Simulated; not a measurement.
# A CdBr2/MgBr2 heterostructure: alignment and tunnelling, part 2 of 4

Wanted: offsets, T(E) and decay with thickness for CdBr2/MgBr2. The lead is CdBr2 1T layers and the layer set into it MgBr2 1T layers, on a common net of side 3.83 Å (-4.2 % and +0.0 % against typed lattice constants near PBE's). Layer spacings come from each crystal relaxed along the normal on that net, and the joins take the mean spacing. The first steps treat the bulk crystals alone.

PBE+D3(BJ) DFT, plane waves, PAW files (the session's first sound run).

So far. Step 3 (The bulk crystal and its band edges, strain -0.0425 …): The searched edges give 2.80 eV, as on the mesh.

## 4. Relaxing along the normal, strain 0, crystal MgBr2 1T layers

This step: PBE+D3(BJ) DFT, plane waves, PAW files.

System of this step: MgBr2. It takes space group P-3m1 (No. 164, trigonal). Conventional cell: a = 3.830 Å, b = 3.830 Å, c = 6.260 Å, α = 90.00°, β = 90.00°, γ = 120.00°. Nearest to Br lie 3 Mg at 2.67 Å. Nearest to Mg lie 6 Br at 2.67 Å. Farther neighbours and most contacts between anions are not listed.

The crystal is held to the common net and relaxed along the normal.

The input, input.yaml:

```yaml
crystal:
  lattice:
    - [3.83, 0.0, 0.0]
    - [-1.915, 3.3168772965, 0.0]
    - [0.0, 0.0, 6.26]
  atoms:
    - { symbol: Br, position: [0.3333333333, 0.6666666667, 0.0] }
    - { symbol: Mg, position: [0.0, 0.0, 0.2396166134] }
    - { symbol: Br, position: [0.6666666667, 0.3333333333, 0.4792332268] }
kpoints:
  mp_grid: { grid: [8, 8, 4] }
scf:
  occupations: { method: fixed }
  max_iter: 120
hamiltonian:
  xc: pbe
  dispersion: d3bj
output: {}
relax:
  f_tol: 0.01
  max_steps: 40
  cell: { fix: [a, b, angles] }
```

Command:

```sh
$ dft run input.yaml --threads 4 --pin off --max-ram 10240MiB --backend cpu --events-out ev --progress --plain --runs-dir out
```

Numbers of over 12 decimals in the logs are rounded to 6 here.

Output:

```text
[...]
Crystal: 3 atoms, lattice volume = 79.525 Å³
Basis set: ecut = 420 eV, 1545 PW (Γ), exchange–correlation on 54×54×90 points (8 copies of the dense FFT grid, shifted against one another)
Bands: 16, of which v1, the nominal top of the filled ones, is band 12 counted from 1 (11 counted from 0)
Symmetry: 12 space group operations
[...]
k-points: 35 of 256
[...]
SCF iter   1: F=—  HF=-7495.428073 eV  |F-HF|=—  |Δ(HF+E_count)|=         —  Δρ=5.04e-4  dr2=1.91e-4  ethr=1.77e-3  ⟨swp⟩=5.7  Hψ=2825  notcnv=0  defer=63
[...]
SCF iter   6: F=-7495.427915 eV  HF=-7495.427915 eV  |F-HF|=7.49e-10  |Δ(HF+E_count)|=   1.93e-8  Δρ=1.15e-6  dr2=1.42e-9  ethr=9.21e-11  ⟨swp⟩=2.8  Hψ=2051  notcnv=0
SCF 1 converged in 6 iterations: F = -7495.427915 eV  dr2 = 1.42e-9
[...]
relax step   1: F+E_penalty+E_count = -7495.42791486 eV  Δ(F+E_penalty+E_count) = +0.000e0 eV  max|allowed force component| = 4.802e-2 eV/Å  Δτ_max = 0.0000 Å  P = +0.044 GPa  Ω = 79.525 Å³  fix = [a, b, alpha, beta, gamma]  reactions: a -0.066, b -0.066 GPa  (6 SCF iters, dr2 threshold 1.00e-7 eV, accepted)
Crystal: 3 atoms, lattice volume = 79.487 Å³
[...]
SCF iter   4: F=-7495.427728 eV  HF=-7495.427728 eV  |F-HF|=1.30e-7  |Δ(HF+E_count)|=   5.39e-7  Δρ=1.26e-5  dr2=1.39e-7  ethr=7.19e-10  ⟨swp⟩=3.9  Hψ=2574  notcnv=0
SCF 2 converged in 4 iterations: F = -7495.427728 eV  dr2 = 1.39e-7
relax step   2: F+E_penalty+E_count = -7495.42772809 eV  Δ(F+E_penalty+E_count) = +1.868e-4 eV  max|allowed force component| = 5.906e-2 eV/Å  Δτ_max = 0.0166 Å  P = -0.297 GPa  Ω = 79.487 Å³  energy of the carried Pulay correction = +2.381e-6 eV  fix = [a, b, alpha, beta, gamma]  (4 SCF iters, dr2 threshold 1.73e-7 eV, rejected (line search))
Crystal: 3 atoms, lattice volume = 79.572 Å³
[...]
SCF iter   7: F=-7495.428263 eV  HF=-7495.428263 eV  |F-HF|=1.18e-11  |Δ(HF+E_count)|=  2.78e-10  Δρ=7.69e-8  dr2=5.07e-12  ethr=1.00e-12  ⟨swp⟩=7.0  Hψ=2746  notcnv=0
SCF 3 converged in 7 iterations: F = -7495.428263 eV  dr2 = 5.07e-12
relax step   3: F+E_penalty+E_count = -7495.42826311 eV  Δ(F+E_penalty+E_count) = -3.482e-4 eV  max|allowed force component| = 8.585e-5 eV/Å  Δτ_max = 0.0065 Å  P = -0.120 GPa  Ω = 79.572 Å³  energy of the carried Pulay correction = -3.005e-6 eV  fix = [a, b, alpha, beta, gamma]  reactions: a -0.188, b -0.188 GPa  (7 SCF iters, accepted)
[...]
SCF iter   1: F=—  HF=-7495.428265 eV  |F-HF|=—  |Δ(HF+E_count)|=         —  Δρ=1.59e-6  dr2=1.08e-9  ethr=7.55e-7  ⟨swp⟩=3.3  Hψ=4328  notcnv=0  defer=70
eigensolver tolerance schedule: the retry pair's looser diagonalisation over-reported the residual by 167639.28 of it (diagonalisation noise at an unbounded share of the residual, at the tolerance the schedule requests for it); recorded, not acted on — ethr = c·dr2/N_el stays at c = 1.0e-1
[...]
SCF iter   2: F=—  HF=-7495.428268 eV  |F-HF|=—  |Δ(HF+E_count)|=   2.82e-6  Δρ=9.60e-7  dr2=4.33e-10  ethr=4.51e-12  ⟨swp⟩=4.5  Hψ=1708  notcnv=0  defer=69
[...]
SCF iter   4: F=-7495.428268 eV  HF=-7495.428268 eV  |F-HF|=1.82e-12  |Δ(HF+E_count)|=  2.18e-11  Δρ=6.63e-8  dr2=1.53e-12  ethr=1.00e-12  ⟨swp⟩=5.5  Hψ=3088  notcnv=0
SCF 4 converged in 4 iterations: F = -7495.428268 eV  dr2 = 1.53e-12
relax step   4: F+E_penalty+E_count = -7495.42826767 eV  Δ(F+E_penalty+E_count) = -4.562e-6 eV  max|allowed force component| = 8.780e-5 eV/Å  Δτ_max = 0.0000 Å  P = -0.120 GPa  Ω = 79.572 Å³  fix = [a, b, alpha, beta, gamma]  reactions: a -0.188, b -0.188 GPa  stress off target by 1.59e-2 GPa on what of the cell is left free  SCF on the basis re-selected at this cell (its energy is not comparable with the rows above)  (4 SCF iters)
[...]
SCF converged after 4 iterations
Free energy (F): -7495.428268 eV
[...]
Internal energy: -7495.428268 eV  (E = F + TS)
E sigma→0 (E₀):  -7495.428268 eV
Fermi energy:    2.770685 eV
[...]
--- Forces (eV/Å), atoms counted from 1 ---
  atom   1  Br     0.00000000    -0.00000000     0.00008780
  atom   2  Mg     0.00000000    -0.00000000     0.00000000
  atom   3  Br     0.00000000     0.00000000    -0.00008780
  max |Σ_I F_I| component: 9.25e-18 eV/Å
--- Stress (GPa, compression-positive) ---
       -0.188138       0.000000      -0.000000
        0.000000      -0.188138       0.000000
        0.000000       0.000000       0.015917
  P = ⅓ Tr σ = -0.1201 GPa (-1.201 kbar)
--- Relaxed structure (3 steps of the walk, 2 accepted, 1 SCFs on fresh bases) ---
[...]
cell:  # Å, volume = 79.5719 Å³
    - [3.830000, 0, 0.0]
    - [-1.915000, 3.316877, 0.0]
    - [0.0, 0.0, 6.263708]
  atoms:
    - { symbol: Br, position: [0.333333, 0.666667, -0.0010352] }
    - { symbol: Mg, position: [0, 0, 0.2396166134] }
    - { symbol: Br, position: [0.666667, 0.333333, 0.480268] }
```

Elapsed: 1.7 s, on 4 threads of Intel Xeon Platinum 8488C (Sapphire Rapids), shared host; peak memory 0.43 GiB.

The steps of the relaxation:

```
step  energy less that of the first step (eV)  largest force component (eV/Å)  pressure (GPa)  volume (Å³)
   1                                   0.0000                          0.0480            0.04        79.52
   2                                   0.0002                          0.0591           -0.30        79.49
   3                                  -0.0003                          0.0001           -0.12        79.57
  4*                                  -0.0004                          0.0001           -0.12        79.57
```

Relaxation steps marked * repeat the geometry before them on a plane-wave basis chosen anew for their cell, so energy and pressure can jump there. Relaxation step 2 was tried and not accepted.

The run keeps the 12 symmetry operations that it works with, so distortions that break them were not tested.

```
conventional cell, symmetrised  before  after  change
                         a (Å)   3.830  3.830  +0.0 %
                         b (Å)   3.830  3.830  +0.0 %
                         c (Å)   6.260  6.264  +0.1 %
              volume (Å³/atom)   26.51  26.52  +0.1 %
```

Final coordinates:

```xyz
3
Lattice="3.8300 0.0000 0.0000 -1.9150 3.3169 0.0000 0.0000 0.0000 6.2637" Properties=species:S:1:pos:R:3 pbc="T T T"
Br    0.0000    2.2113   -0.0065
Mg    0.0000    0.0000    1.5009
Br    1.9150    1.1056    3.0083
```

This step gave:

```yaml
free_energy: -7495.4283 eV
fermi_energy: 2.771 eV
pressure: -0.1201 GPa
```

The cell grew by 0.1 % in volume. First to last step the energy falls by 0.000 eV, across changes of basis; the largest move, 0.006 Å, is that of Br1 and 1 other atom alike.

## 5. The bulk crystal and its band edges, strain 0, crystal MgBr2 1T layers

This step: PBE DFT, plane waves, PAW files.

The band edges of the next crystal.

The input, input.yaml:

```yaml
crystal:
  lattice:
    - [3.83, 0.0, 0.0]
    - [-1.915, 3.3168772965, 0.0]
    - [0.0, 0.0, 6.2637084095]
  atoms:
    - { symbol: Br, position: [0.3333333333, 0.6666666667, -0.0010351976] }
    - { symbol: Mg, position: [0.0, 0.0, 0.2396166134] }
    - { symbol: Br, position: [0.6666666667, 0.3333333333, 0.4802684244] }
kpoints:
  mp_grid: { grid: [8, 8, 4] }
  band_path: { path: [VBM, CBM], npoints: 24 }
scf:
  occupations: { method: fixed }
  max_iter: 120
hamiltonian:
  xc: pbe
output:
  eigenvalues: true
checkpoint:
  write: MgBr2.run
  compress: false
  write_wavefunctions: false
```

Output:

```text
[...]
Crystal: 3 atoms, lattice volume = 79.572 Å³
Basis set: ecut = 420 eV, 1545 PW (Γ)
Bands: 16, of which v1, the nominal top of the filled ones, is band 12 counted from 1 (11 counted from 0)
Symmetry: 12 space group operations
[...]
k-points: 35 of 256
[...]
SCF iter   1: F=—  HF=-7494.645852 eV  |F-HF|=—  |Δ(HF+E_count)|=         —  Δρ=5.13e-4  dr2=1.93e-4  ethr=1.77e-3  ⟨swp⟩=5.7  Hψ=2822  notcnv=0  defer=63
[...]
SCF iter   6: F=-7494.645715 eV  HF=-7494.645715 eV  |F-HF|=7.22e-10  |Δ(HF+E_count)|=   2.15e-8  Δρ=1.00e-6  dr2=9.94e-10  ethr=1.37e-10  ⟨swp⟩=5.7  Hψ=2504  notcnv=0
SCF 1 converged in 6 iterations: F = -7494.645715 eV  dr2 = 9.94e-10
[...]
SCF converged after 6 iterations
Free energy (F): -7494.645715 eV
[...]
Internal energy: -7494.645715 eV  (E = F + TS)
E sigma→0 (E₀):  -7494.645715 eV
Fermi energy:    2.770703 eV
[...]
--- Band table (eV; the first three rows and the last of 35) ---
  k-point 0: bands = [... 8 lower, 2.1939, 2.6044, 2.6044, 2.7707, 7.1047, 8.6889, 11.6299, 11.6299]
  k-point 1: bands = [... 8 lower, 2.2312, 2.2312, 2.5648, 2.5648, 7.6843, 8.7249, 11.5301, 11.5301]
  k-point 2: bands = [... 8 lower, 2.2807, 2.2807, 2.5132, 2.5132, 8.3115, 8.6915, 11.4501, 11.4501]
  k-point 34: bands = [... 8 lower, 0.3303, 0.8465, 2.1699, 2.2347, 9.1654, 10.0963, 10.3697, 12.1469]
```

Wall time 1.2 s (4 threads); peak memory 0.39 GiB; 3.7 s of CPU time.

Numbers from this step:

```yaml
free_energy: -7494.6457 eV
gap_on_the_k_mesh: 4.334 eV
gap_on_path: 4.334 eV, by band count; negative where bands overlap
edge_places_on_path: 0, 0 1/A along the path
```

Levels at VBM (eV): -3.45, -0.58, -0.58, -0.17, -0.17, 0.00, 4.33, 5.92.

The searched edges give 4.33 eV, as on the mesh.

## 6. Transmission through the layer, stack CdBr2 12 / MgBr2 3, barrier thickness 6.23 Å

This step: PBE DFT, plane waves, PAW files; ballistic transmission by layer matching, the first crystal as both leads.

System of this step: CdBr2 (12) / MgBr2 (3). The cell holds 15 atoms: 10 Br, 4 Cd and 1 Mg. Cell: a = 3.830 Å, b = 3.830 Å, c = 32.311 Å, α = 90.0°, β = 90.0°, γ = 120.0°. Regions: 0: CdBr2, 12 atoms (8 Br and 4 Cd); 1: MgBr2, 3 atoms (2 Br and 1 Mg). The structure's axis is c.

The layer is set into the first crystal, whose middle serves as both leads. T(E) is solved over a window about the lead's gap, at the wavevectors (0, 0).

The input, input.yaml:

```yaml
crystal:
  lattice:
    - [3.83, 0.0, 0.0]
    - [-1.915, 3.3168772965, 0.0]
    - [0.0, 0.0, 32.3105165751]
  atoms:
    - { symbol: Br, position: [0.3333333333, 0.6666666667, 0.0] }
    - { symbol: Cd, position: [0.0, 0.0, 0.0513821773] }
    - { symbol: Br, position: [0.6666666667, 0.3333333333, 0.1027643546] }
    - { symbol: Br, position: [0.3333333333, 0.6666666667, 0.2015350645] }
    - { symbol: Cd, position: [0.0, 0.0, 0.2529172418] }
    - { symbol: Br, position: [0.6666666667, 0.3333333333, 0.304299419] }
    - { symbol: Br, position: [0.3333333333, 0.6666666667, 0.403070129] }
    - { symbol: Cd, position: [0.0, 0.0, 0.4544523062] }
    - { symbol: Br, position: [0.6666666667, 0.3333333333, 0.5058344835] }
    - { symbol: Br, position: [0.3333333333, 0.6666666667, 0.6046051934] }
    - { symbol: Cd, position: [0.0, 0.0, 0.6559873707] }
    - { symbol: Br, position: [0.6666666667, 0.3333333333, 0.707369548] }
    - { symbol: Br, position: [0.3333333333, 0.6666666667, 0.807032076] }
    - { symbol: Mg, position: [0.0, 0.0, 0.853684774] }
    - { symbol: Br, position: [0.6666666667, 0.3333333333, 0.900337472] }
kpoints:
  mp_grid: { grid: [8, 8, 1] }
scf:
  occupations: { method: fixed }
  max_iter: 120
hamiltonian:
  xc: pbe
output:
  eigenvalues: true
  transmission:
    leads: [[4, 7]]
    kpoints: [[0.0, 0.0]]
    e_range: [-1.5, 4.8]
    de: 0.08
  write_potential: true
  write_density: true
  volumetric_format: npy
```

Output:

```text
[...]
Crystal: 15 atoms, lattice volume = 410.461 Å³
Basis set: ecut = 420 eV, 8051 PW (Γ)
Bands: 96, of which v1, the nominal top of the filled ones, is band 80 counted from 1 (79 counted from 0)
Symmetry: 12 space group operations
[...]
k-points: 10 of 64
[...]
SCF iter   1: F=—  HF=-62787.909540 eV  |F-HF|=—  |Δ(HF+E_count)|=         —  Δρ=5.43e-4  dr2=7.13e-3  ethr=1.77e-3  ⟨swp⟩=5.4  Hψ=3291  notcnv=0  defer=134
[...]
SCF iter   7: F=-62787.908420 eV  HF=-62787.908419 eV  |F-HF|=1.17e-8  |Δ(HF+E_count)|=   3.02e-8  Δρ=2.27e-6  dr2=2.93e-8  ethr=6.25e-11  ⟨swp⟩=18.8  Hψ=5291  notcnv=0
SCF 1 converged in 7 iterations: F = -62787.908420 eV  dr2 = 2.93e-8
[...]
transmission: 11 of 59 steps passed
transmission: 13 of 59 steps passed
[...]
transmission: 59 of 59 steps passed
SCF converged after 7 iterations
Free energy (F): -62787.908420 eV
[...]
Internal energy: -62787.908420 eV  (E = F + TS)
E sigma→0 (E₀):  -62787.908420 eV
Fermi energy:    4.565781 eV
[...]
--- Band table (eV; the first three rows and the last of 10) ---
  k-point 0: bands = [... 76 lower, 4.5385, 4.5385, 4.5658, 4.5658, 7.4684, 7.8415, 8.1149, 8.5736, ... 12 higher]
  k-point 1: bands = [... 76 lower, 4.4044, 4.4495, 4.4935, 4.5280, 8.0661, 8.2979, 8.5117, 8.7807, ... 12 higher]
  k-point 2: bands = [... 76 lower, 4.2824, 4.3373, 4.4035, 4.4467, 8.5535, 8.6632, 8.8145, 8.9434, ... 12 higher]
  k-point 9: bands = [... 76 lower, 3.8947, 3.9277, 4.0516, 4.0981, 8.4708, 8.5908, 8.7209, 8.8494, ... 12 higher]
--- Transmission ---
  basis      : 109 plane waves across, 59 finite elements along
  points     : 1, as listed
  energies   : 79 from -1.500000 to 4.740000 eV about the Fermi level, 0.080000 eV apart; the leads are filled to 1.451295 eV, and channels, transmission and decay are at 1.460000 eV
  crystal 0  : Br2Cd1, at the sites [4, 7], period 6.5117 Å, over 26.05 Å; its Hamiltonian steps by up to 3.7 meV
    offset         : up to 0.0000 Å between an atom of the period and one for which it stands
    channels       : 0.000000e0 a spin
    conductance    : none, the energies end too early or step too widely for 300 K: set another output.transmission.e_range or a lower de, or, where they end at an eighth of basis.ecutwfc, a higher one
    slowest decay  : 0.2293 /Å at (0.0000, 0.0000)
  junction   : crystal 0 to crystal 0, 11.43 to 37.23 Å
    transmission   : 0.000000e0 a spin
[...]
```

Wall time 7.5 s (4 threads); peak memory 1.2 GiB; 28 s of CPU time.

This step gave:

```yaml
free_energy: -62787.9084 eV
fermi_energy: 4.566 eV
gap_on_the_k_mesh: 2.903 eV
potential_step_in_the_lower_lead: 3.7 meV
slowest_decay_in_the_lead_at_its_filling_level: 0.2293 Å⁻¹
```

One spin. The transmission, mean over the listed wavevectors by energy, zero at the highest filled level on the SCF mesh:

```
energy (eV)  transmission, mean over the listed wavevectors
      -1.50                                           0.862
      -1.34                                           0.871
      -1.18                                           0.860
      -1.02                                           0.828
      -0.86                                           0.747
      -0.62                                               0
      -0.46                                            1.19
      -0.30                                               0
      -0.14                                               0
       0.02                                               0
       0.18                                               0
       0.34                                               0
       0.50                                               0
       0.66                                               0
       0.90                                               0
       1.06                                               0
       1.22                                               0
       1.38                                               0
       1.54                                               0
       1.70                                               0
       1.86                                               0
       2.02                                               0
       2.18                                               0
       2.34                                               0
       2.58                                               0
       2.74                                               0
       2.90                                          0.0711
       3.06                                           0.155
       3.22                                           0.202
       3.38                                           0.225
       3.46                                           0.228
       3.54                                           0.227
       3.70                                           0.209
       3.86                                           0.167
       4.10                                          0.0376
       4.26                                               0
       4.42                                               0
       4.58                                               0
       4.74                                               0
```

Lower lead, k parallel (0, 0); values up to 1.5 1/Å, a degenerate pair printed once or twice; energies at which all values exceed this have no row. The Im kz of the slowest decaying states by energy, zero at the highest filled level on the SCF mesh:

```
energy (eV)  decay 1 (Å⁻¹)  decay 2 (Å⁻¹)  decay 3 (Å⁻¹)  decay 4 (Å⁻¹)
     -1.500          0.803           1.32           1.49              -
     -1.020          0.621           1.28           1.50              -
     -0.460          0.106           1.23           1.49              -
      0.020         0.0992          0.188           1.19           1.48
      0.500          0.223          0.538           1.14           1.46
      0.980          0.235          0.664           1.10           1.45
      1.460          0.229          0.733           1.05           1.43
      2.020          0.198          0.779          0.992           1.41
      2.500          0.137          0.801          0.939           1.40
      2.980          0.812          0.881           1.38           1.38
      3.460          0.813          0.819           1.31           1.37
      4.020          0.737          0.806           1.24           1.35
      4.500          0.135          0.653          0.794           1.18
```

At the listed wavevectors the lead's channels close after -0.06 eV and open again at +2.82 eV (grid energies). At +3.02 eV, 0.2 eV over the upper of these grid energies, the mean transmission is 0.14, and at -0.26 eV it is 0. In the worse lead the potential repeats within 3.7 meV, which the program lets pass.

(Continued in part 3 of 4.)

[Logs are printed without paths, hosts, clocks, repeated set-up lines and the standing remarks that a program may print on its own settings, such as how far it seeks lower states.]

[Hosts, paths, dates, database ids (printed as entryN), source tags and the programs' standing remarks are cut or masked in the printed files.]
